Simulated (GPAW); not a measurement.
# 2H-CrSe2 monolayer: simulated STM images

Wanted: filled- and empty-state images of 2H-CrSe2 monolayer, with its work function.

Main program and level: GPAW 26.7.0; GPAW, PAW setups; layer in a repeated cell with vacuum, relaxation of atoms and in-plane cell, in the first sound run; inputs show where later runs differ.

## Step 1: Starting point

The cell holds 3 atoms: 2 Se and 1 Cr. Its edges and angles: a = 3.210 Å, b = 3.210 Å, c = 17.269 Å, α = 90.0°, β = 90.0°, γ = 120.0°. Vacuum lies along c.

Structure file:

```cif
data_structure
_symmetry_space_group_name_H-M 'P 1'
_symmetry_Int_Tables_number 1
_cell_length_a 3.2100
_cell_length_b 3.2100
_cell_length_c 17.2687
_cell_angle_alpha 90.000
_cell_angle_beta 90.000
_cell_angle_gamma 120.000
_cell_volume 154.10
loop_
_atom_site_label
_atom_site_type_symbol
_atom_site_fract_x
_atom_site_fract_y
_atom_site_fract_z
_atom_site_occupancy
Se1 Se 0.33333 0.66667 0.40536 1
Cr2 Cr 0.00000 0.00000 0.50000 1
Se3 Se 0.33333 0.66667 0.59464 1
```

## Step 2: Relaxing the atoms

Forces are removed first; all later runs use this geometry.

Input file run.py:

```python
import json
import numpy as np
from ase import Atoms
from ase.filters import FrechetCellFilter
from ase.optimize import BFGS
from gpaw import GPAW, PW

slab = Atoms(
    ['Se', 'Cr', 'Se'],
    positions=[
        [-0.00000, 1.85329, 7.00000],
        [0.00000, 0.00000, 8.63436],
        [-0.00000, 1.85329, 10.26873]],
    cell=[[3.21, 0.0, 0.0], [-1.605, 2.77994, 0.0], [0.0, 0.0, 17.2687]],
    pbc=[True, True, True])

slab.calc = GPAW(mode=PW(600), xc='PBE', kpts={'size': (12, 12, 1), 'gamma': True},
                 occupations={'name': 'fermi-dirac', 'width': 0.05}, nbands='160%',
                 convergence={'density': 1e-05}, maxiter=200,
                 symmetry={'tolerance': 1e-3}, txt='slab.txt')
result = {}
# The in-plane cell is free; stress needs a cell that repeats along all three vectors
path = []
opt = BFGS(FrechetCellFilter(slab, mask=[1, 1, 0, 0, 0, 1]), maxstep=0.2)
opt.attach(lambda: path.append((slab.get_potential_energy(), slab.positions.tolist(), slab.get_forces().tolist())))
result['relaxed'] = bool(opt.run(fmax=0.02, steps=45))
result['path'] = path
result['cell'] = slab.cell.tolist()
print('in-plane lattice', slab.cell.cellpar().round(4)[[0, 1, 5]])
energy = slab.get_potential_energy()
fermi = slab.calc.get_fermi_level()
v = slab.calc.get_electrostatic_potential().mean((0, 1)) - fermi
n = slab.calc.get_pseudo_density().mean((0, 1))
L = slab.cell[2, 2]
z = np.arange(len(v)) * L / len(v)
low, high = slab.positions[:, 2].min(), slab.positions[:, 2].max()
below, above = np.interp([low - 4.8, high + 4.8], z, v)
slopes = [np.interp(x, z, np.gradient(v, z)) for x in (low - 4.8, high + 4.8)]
eps = np.array([[slab.calc.get_eigenvalues(k, s) for k in range(len(slab.calc.get_ibz_k_points()))]
                for s in range(slab.calc.get_number_of_spins())]) - fermi
top, bottom = eps[eps < 0].max(), eps[eps > 0].min()
dipole = slab.get_dipole_moment()[2]
print(f'energy {energy:.4f} eV, Fermi level {fermi:.4f} eV, dipole {dipole:.5f} e A')
print(f'potential 4.8 A off the faces, from the Fermi level: lower {below:.4f} eV, upper {above:.4f} eV')
print(f'slope of the potential there: lower {slopes[0]:.5f}, upper {slopes[1]:.5f} eV/A')
print(f'nearest levels on the mesh: {top:.4f} and {bottom:.4f} eV')
print('magnetic moment', round(slab.get_magnetic_moment(), 3))
result.update(energy=energy, fermi=fermi, dipole=dipole, below=below, above=above, slopes=slopes, edges=[top, bottom],
              z=z.tolist(), v=v.tolist(), n=n.tolist(), positions=slab.positions.tolist(),
              forces=slab.get_forces(apply_constraint=False).tolist(), moments=slab.get_magnetic_moments().tolist())
json.dump(result, open('result.json', 'w'))
```

Command:

```sh
$ OMP_NUM_THREADS=1 OPENBLAS_NUM_THREADS=1 python run.py
```

The program printed:

```text
Step          Energy          fmax
BFGS:    0      -17.767206        0.841483
BFGS:    1      -17.786959        0.672825
BFGS:    2      -17.817400        0.139544
BFGS:    3      -17.818123        0.097375
BFGS:    4      -17.818698        0.067905
BFGS:    5      -17.819821        0.047067
BFGS:    6      -17.820074        0.018846
in-plane lattice [  3.2102   3.2102 120.    ]
energy -17.8201 eV, Fermi level -0.3168 eV, dipole 0.00050 e A
potential 4.8 A off the faces, from the Fermi level: lower 4.9027 eV, upper 4.9013 eV
slope of the potential there: lower 0.00012, upper 0.00051 eV/A
nearest levels on the mesh: -0.3716 and 0.3703 eV
magnetic moment 0.0
```

Wall time 2 min (1 thread of Intel Xeon Platinum 8488C (Sapphire Rapids), shared host); peak memory 0.31 GiB.

This run has no spin polarisation, although Cr can carry a moment.

This step gave:

```yaml
dipole_along_the_normal: 4.97e-4 e·Å
levels_nearest_the_fermi_level_on_the_mesh: -0.3716, 0.3703 eV from the Fermi level
```

The electrostatic potential energy of an electron (without an applied field's), less the Fermi level, planar mean by z:

| z (Å) | electrostatic potential energy of an electron (without an applied field's), less the Fermi level, planar mean (eV) |
| --- | --- |
| 0.0 | 4.90 |
| 0.5 | 4.90 |
| 1.0 | 4.90 |
| 1.5 | 4.90 |
| 2.0 | 4.90 |
| 2.5 | 4.90 |
| 3.0 | 4.90 |
| 3.5 | 4.90 |
| 4.0 | 4.90 |
| 4.5 | 4.87 |
| 5.0 | 4.78 |
| 5.5 | 4.35 |
| 6.0 | 2.44 |
| 6.5 | -5.42 |
| 7.0 | -21.6 |
| 7.5 | -10.5 |
| 8.0 | -5.37 |
| 8.5 | -13.3 |
| 9.0 | -9.35 |
| 9.5 | -5.36 |
| 10.0 | -18.2 |
| 10.5 | -14.8 |
| 11.0 | -0.510 |
| 11.5 | 3.66 |
| 12.0 | 4.62 |
| 12.5 | 4.84 |
| 13.0 | 4.89 |
| 13.5 | 4.90 |
| 14.0 | 4.90 |
| 14.5 | 4.90 |
| 15.0 | 4.90 |
| 15.5 | 4.90 |
| 16.0 | 4.90 |
| 16.5 | 4.90 |
| 17.0 | 4.90 |

The pseudo valence density, planar mean oscillates, so the rows of the table below give means over windows of 0.97 Å about each position, cut where the curve ends. Its maxima inside the range that stand out by 2 % of the span (Å: e/Å³): 6.70: 0.402, 7.58: 0.473, 8.63: 0.545, 9.69: 0.473, 10.57: 0.402. Its minima: 7.05: 0.219, 8.11: 0.393, 9.16: 0.393, 10.22: 0.219.

The pseudo valence density, planar mean by z; means over each step:

| z (Å) | pseudo valence density, planar mean (e/Å³) |
| --- | --- |
| 2.43 | 5.2e-6 |
| 3.40 | 7.9e-5 |
| 4.37 | 0.00135 |
| 5.34 | 0.0236 |
| 6.31 | 0.246 |
| 7.28 | 0.369 |
| 8.25 | 0.451 |
| 9.21 | 0.437 |
| 10.19 | 0.353 |
| 11.16 | 0.184 |
| 12.12 | 0.0134 |
| 13.10 | 7.7e-4 |
| 14.07 | 4.6e-5 |

The relaxation lowered the energy of the cell by 0.0529 eV (energies extrapolated to zero smearing; the optimiser's log prints free energies). The largest force left on a free atom is 0.019 eV/Å.

## Step 3: The slab's potential

The work function is the vacuum plateau of the electrostatic potential less the Fermi level; a dipole layer lets the two faces have plateaus of their own.

This step: GPAW, PAW setups; slab in vacuum (GPAW 26.7.0).

The cell differs from the one that the last finished run ended in (c 17.269 → 17.149 Å).

Input file run.py:

```python
import json
import numpy as np
from ase import Atoms
from ase.dft.stm import STM
from gpaw import GPAW, PW

slab = Atoms(
    ['Se', 'Cr', 'Se'],
    positions=[
        [0.00000, 1.85339, 7.00000],
        [-0.00000, 0.00000, 8.57473],
        [0.00000, 1.85339, 10.14948]],
    cell=[[3.21017, -0.0, 0.0], [-1.60508, 2.78008, 0.0], [0.0, 0.0, 17.1495]],
    pbc=[True, True, False])

slab.calc = GPAW(mode=PW(400), xc='PBE', kpts={'size': (12, 12, 1), 'gamma': True},
                 occupations={'name': 'fermi-dirac', 'width': 0.05}, nbands='160%',
                 convergence={'density': 1e-05}, maxiter=200,
                 poissonsolver={'dipolelayer': 'xy'},
                 symmetry={'tolerance': 1e-3}, txt='slab.txt')
result = {}
energy = slab.get_potential_energy()
fermi = slab.calc.get_fermi_level()
v = slab.calc.get_electrostatic_potential().mean((0, 1)) - fermi
n = slab.calc.get_pseudo_density().mean((0, 1))
L = slab.cell[2, 2]
z = np.arange(len(v)) * L / len(v)
low, high = slab.positions[:, 2].min(), slab.positions[:, 2].max()
below, above = np.interp([low - 4.8, high + 4.8], z, v)
slopes = [np.interp(x, z, np.gradient(v, z)) for x in (low - 4.8, high + 4.8)]
eps = np.array([[slab.calc.get_eigenvalues(k, s) for k in range(len(slab.calc.get_ibz_k_points()))]
                for s in range(slab.calc.get_number_of_spins())]) - fermi
top, bottom = eps[eps < 0].max(), eps[eps > 0].min()
dipole = slab.get_dipole_moment()[2]
print(f'energy {energy:.4f} eV, Fermi level {fermi:.4f} eV, dipole {dipole:.5f} e A')
print(f'potential 4.8 A off the faces, from the Fermi level: lower {below:.4f} eV, upper {above:.4f} eV')
print(f'slope of the potential there: lower {slopes[0]:.5f}, upper {slopes[1]:.5f} eV/A')
print(f'nearest levels on the mesh: {top:.4f} and {bottom:.4f} eV')
print('magnetic moment', round(slab.get_magnetic_moment(), 3))
result.update(energy=energy, fermi=fermi, dipole=dipole, below=below, above=above, slopes=slopes, edges=[top, bottom],
              z=z.tolist(), v=v.tolist(), n=n.tolist(), positions=slab.positions.tolist(),
              forces=slab.get_forces(apply_constraint=False).tolist(), moments=slab.get_magnetic_moments().tolist())

# Images need the states of the whole zone, up to time reversal
slab.calc = slab.calc.fixed_density(symmetry={'point_group': False}, txt='states.txt', nbands='250%',
                                    convergence={'bands': 'CBM+1.8'})
stm = STM(slab)
result['stm'] = []
for bias in [-2.0, -1.0, 1.5]:
    height = high + 4.0
    current = stm.get_averaged_current(bias, height)
    x, y, h = stm.scan(bias, current)
    i, f = divmod(height / L * stm.ldos.shape[2], 1)
    I = abs((1 - f) * stm.ldos[:, :, int(i)] + f * stm.ldos[:, :, int(i) + 1])
    print(f'bias {bias} V: mean current at 4.0 A {current:.4e}, corrugation {np.ptp(h):.4f} A')
    result['stm'].append(dict(bias=bias, current=current, h=(h - high).tolist(), I=I.tolist()))
json.dump(result, open('result.json', 'w'))
```

The program printed:

```text
energy -17.7679 eV, Fermi level -0.2849 eV, dipole 0.00002 e A
potential 4.8 A off the faces, from the Fermi level: lower 4.9001 eV, upper 4.9051 eV
slope of the potential there: lower -0.00023, upper 0.00023 eV/A
nearest levels on the mesh: -0.3715 and 0.3703 eV
magnetic moment 0.0
bias -2.0 V: mean current at 4.0 A 6.9873e-06, corrugation 0.1875 A
bias -1.0 V: mean current at 4.0 A 2.3023e-06, corrugation 0.0971 A
bias 1.5 V: mean current at 4.0 A 1.7790e-05, corrugation 0.0312 A
```

The job ended after 58 s (1 thread; peak memory 0.31 GiB).

This step gave:

- dipole along the normal: 2.28e-5 e·Å
- levels nearest the Fermi level on the mesh: -0.3715, 0.3703 eV from the Fermi level
- upper work function: 4.905 eV
- lower work function: 4.900 eV
- corrugation -2: 0.1875 Å
- corrugation -1: 0.09713 Å
- corrugation 1.5: 0.03116 Å
- upper ionisation energy: 5.277 eV

Electrostatic potential energy of an electron (without an applied field's), less the Fermi level, planar mean against z:

| z (Å) | electrostatic potential energy of an electron (without an applied field's), less the Fermi level, planar mean (eV) |
| --- | --- |
| 0.0 | 4.90 |
| 0.5 | 4.90 |
| 1.0 | 4.90 |
| 1.5 | 4.90 |
| 2.0 | 4.90 |
| 2.5 | 4.90 |
| 3.0 | 4.90 |
| 3.5 | 4.90 |
| 4.0 | 4.89 |
| 4.5 | 4.86 |
| 5.0 | 4.75 |
| 5.5 | 4.23 |
| 6.0 | 1.97 |
| 6.5 | -7.22 |
| 7.0 | -22.0 |
| 7.5 | -8.83 |
| 8.0 | -5.99 |
| 8.5 | -13.8 |
| 9.0 | -8.21 |
| 9.5 | -6.07 |
| 10.0 | -19.9 |
| 10.5 | -12.4 |
| 11.0 | 0.320 |
| 11.5 | 3.86 |
| 12.0 | 4.67 |
| 12.5 | 4.85 |
| 13.0 | 4.89 |
| 13.5 | 4.90 |
| 14.0 | 4.90 |
| 14.5 | 4.90 |
| 15.0 | 4.91 |
| 15.5 | 4.91 |
| 16.0 | 4.91 |
| 16.5 | 4.91 |
| 17.0 | 4.90 |

The pseudo valence density, planar mean oscillates, so the rows of the table below give means over windows of 1 Å about each position, cut where the curve ends. Its maxima inside the range that stand out by 2 % of the span (Å: e/Å³): 6.6: 0.401, 7.5: 0.476, 8.6: 0.545, 9.6: 0.476, 10.5: 0.401. Its minima: 7.1: 0.249, 7.9: 0.394, 9.2: 0.394, 10.1: 0.249.

Pseudo valence density, planar mean against z; means over each step:

| z (Å) | pseudo valence density, planar mean (e/Å³) |
| --- | --- |
| 3 | 3.2e-5 |
| 4 | 5.5e-4 |
| 5 | 0.0111 |
| 6 | 0.167 |
| 7 | 0.352 |
| 8 | 0.440 |
| 9 | 0.449 |
| 10 | 0.363 |
| 11 | 0.216 |
| 12 | 0.0175 |
| 13 | 8.8e-4 |
| 14 | 4.8e-5 |

Tip height over the top atom over a1 and a2. Sample bias -2 V, constant current at the mean current 4.0 Å over the top atom.

Ten even steps from '0' (3.92 Å) to '9' (4.11 Å):
```
012356777653210
123567887653210
235788988753211
356899998653222
467899987643223
578999987532223
578898875432234
577887754322234
566766543222234
455554332212233
333333222222223
222222222222222
111122233332221
000123344433210
001234555543210
```
Columns: a1 from 0 to 0.933; rows upwards: a2 from 0 to 0.933.

Local density of states summed over the bias window over a1 and a2. Sample bias -2 V, constant height 4.0 Å over the top atom.

Values in units of 1e-6 arbitrary, 15 rows by 15 columns:
```
5.5 5.8 6.3 6.8 7.2 7.6 7.8 7.9 7.8 7.6 7.2 6.8 6.3 5.8 5.5
5.9 6.3 6.9 7.4 7.9 8.2 8.3 8.3 8.2 7.9 7.4 6.9 6.3 5.9 5.7
6.3 6.8 7.4 8.0 8.4 8.6 8.6 8.6 8.4 8.0 7.4 6.8 6.3 6.0 6.0
6.7 7.2 7.9 8.4 8.7 8.8 8.8 8.7 8.4 7.9 7.2 6.7 6.3 6.1 6.3
7.0 7.6 8.2 8.6 8.8 8.9 8.8 8.6 8.2 7.6 7.0 6.5 6.2 6.2 6.5
7.3 7.8 8.3 8.6 8.8 8.8 8.6 8.3 7.8 7.3 6.8 6.4 6.3 6.4 6.8
7.4 7.9 8.3 8.6 8.7 8.6 8.3 7.9 7.4 6.9 6.6 6.4 6.4 6.6 6.9
7.4 7.8 8.2 8.4 8.4 8.2 7.8 7.4 6.9 6.6 6.4 6.3 6.4 6.6 6.9
7.3 7.6 7.9 8.0 7.9 7.6 7.3 6.9 6.6 6.4 6.2 6.2 6.4 6.6 6.9
7.0 7.2 7.4 7.4 7.2 7.0 6.8 6.6 6.4 6.2 6.1 6.2 6.4 6.6 6.8
6.7 6.8 6.9 6.8 6.7 6.5 6.4 6.4 6.3 6.2 6.2 6.3 6.4 6.4 6.5
6.3 6.3 6.3 6.3 6.3 6.2 6.3 6.4 6.4 6.4 6.4 6.4 6.3 6.2 6.3
5.9 5.8 5.9 6.0 6.1 6.2 6.4 6.6 6.6 6.6 6.6 6.4 6.2 6.1 6.0
5.5 5.5 5.7 6.0 6.3 6.5 6.8 6.9 6.9 6.9 6.8 6.5 6.3 6.0 5.7
5.3 5.5 5.9 6.3 6.7 7.0 7.3 7.4 7.4 7.3 7.0 6.7 6.3 5.9 5.5
```
Columns: a1 from 0 to 0.933; rows upwards: a2 from 0 to 0.933.

Tip height over the top atom over a1 and a2. Sample bias -1 V, constant current at the mean current 4.0 Å over the top atom.

Ten even steps from '0' (3.954 Å) to '9' (4.051 Å):
```
014667666766410
146777777776411
467788888776433
667888888766434
577889887754334
567888876543234
467888764432234
467887643322233
577777543222234
567765432222234
666664322222234
444443222222234
111333333333333
001344443444431
001465544556410
```
Columns: a1 from 0 to 0.933; rows upwards: a2 from 0 to 0.933.

Local density of states summed over the bias window over a1 and a2. Sample bias -1 V, constant height 4.0 Å over the top atom.

Values in units of 1e-6 arbitrary, 15 rows by 15 columns:
```
2.0 2.1 2.3 2.4 2.4 2.4 2.4 2.4 2.4 2.4 2.4 2.4 2.3 2.1 2.0
2.1 2.3 2.4 2.4 2.4 2.5 2.4 2.4 2.5 2.4 2.4 2.4 2.3 2.1 2.1
2.3 2.4 2.4 2.5 2.5 2.4 2.4 2.4 2.5 2.5 2.4 2.4 2.3 2.2 2.2
2.4 2.4 2.4 2.5 2.5 2.5 2.5 2.5 2.5 2.4 2.4 2.4 2.3 2.3 2.3
2.4 2.4 2.5 2.4 2.5 2.5 2.5 2.4 2.5 2.4 2.4 2.3 2.2 2.2 2.3
2.4 2.4 2.4 2.4 2.5 2.5 2.4 2.4 2.4 2.4 2.3 2.2 2.1 2.2 2.3
2.3 2.4 2.4 2.4 2.5 2.4 2.4 2.4 2.3 2.3 2.2 2.2 2.2 2.2 2.3
2.3 2.4 2.5 2.5 2.5 2.5 2.4 2.3 2.2 2.2 2.2 2.2 2.2 2.2 2.2
2.4 2.4 2.4 2.5 2.4 2.4 2.4 2.3 2.2 2.2 2.2 2.2 2.2 2.2 2.3
2.4 2.4 2.4 2.4 2.4 2.4 2.3 2.2 2.2 2.2 2.2 2.2 2.2 2.2 2.3
2.4 2.4 2.4 2.4 2.4 2.3 2.2 2.2 2.2 2.2 2.2 2.2 2.2 2.2 2.3
2.3 2.3 2.3 2.3 2.3 2.2 2.1 2.2 2.2 2.2 2.2 2.2 2.1 2.2 2.3
2.1 2.1 2.1 2.2 2.3 2.2 2.2 2.2 2.2 2.2 2.2 2.2 2.2 2.3 2.2
2.0 2.0 2.1 2.2 2.3 2.3 2.3 2.3 2.2 2.3 2.3 2.3 2.3 2.2 2.1
2.0 2.0 2.1 2.3 2.4 2.4 2.4 2.3 2.3 2.4 2.4 2.4 2.3 2.1 2.0
```
Columns: a1 from 0 to 0.933; rows upwards: a2 from 0 to 0.933.

[end of part 1 of 2]

[Logs are printed without paths, hosts, clocks, repeated set-up lines and the standing remarks that a program may print on its own settings, such as how far it seeks lower states.]

[Hosts, paths, dates, database ids (printed as entryN), source tags and the programs' standing remarks are cut or masked in the printed files.]
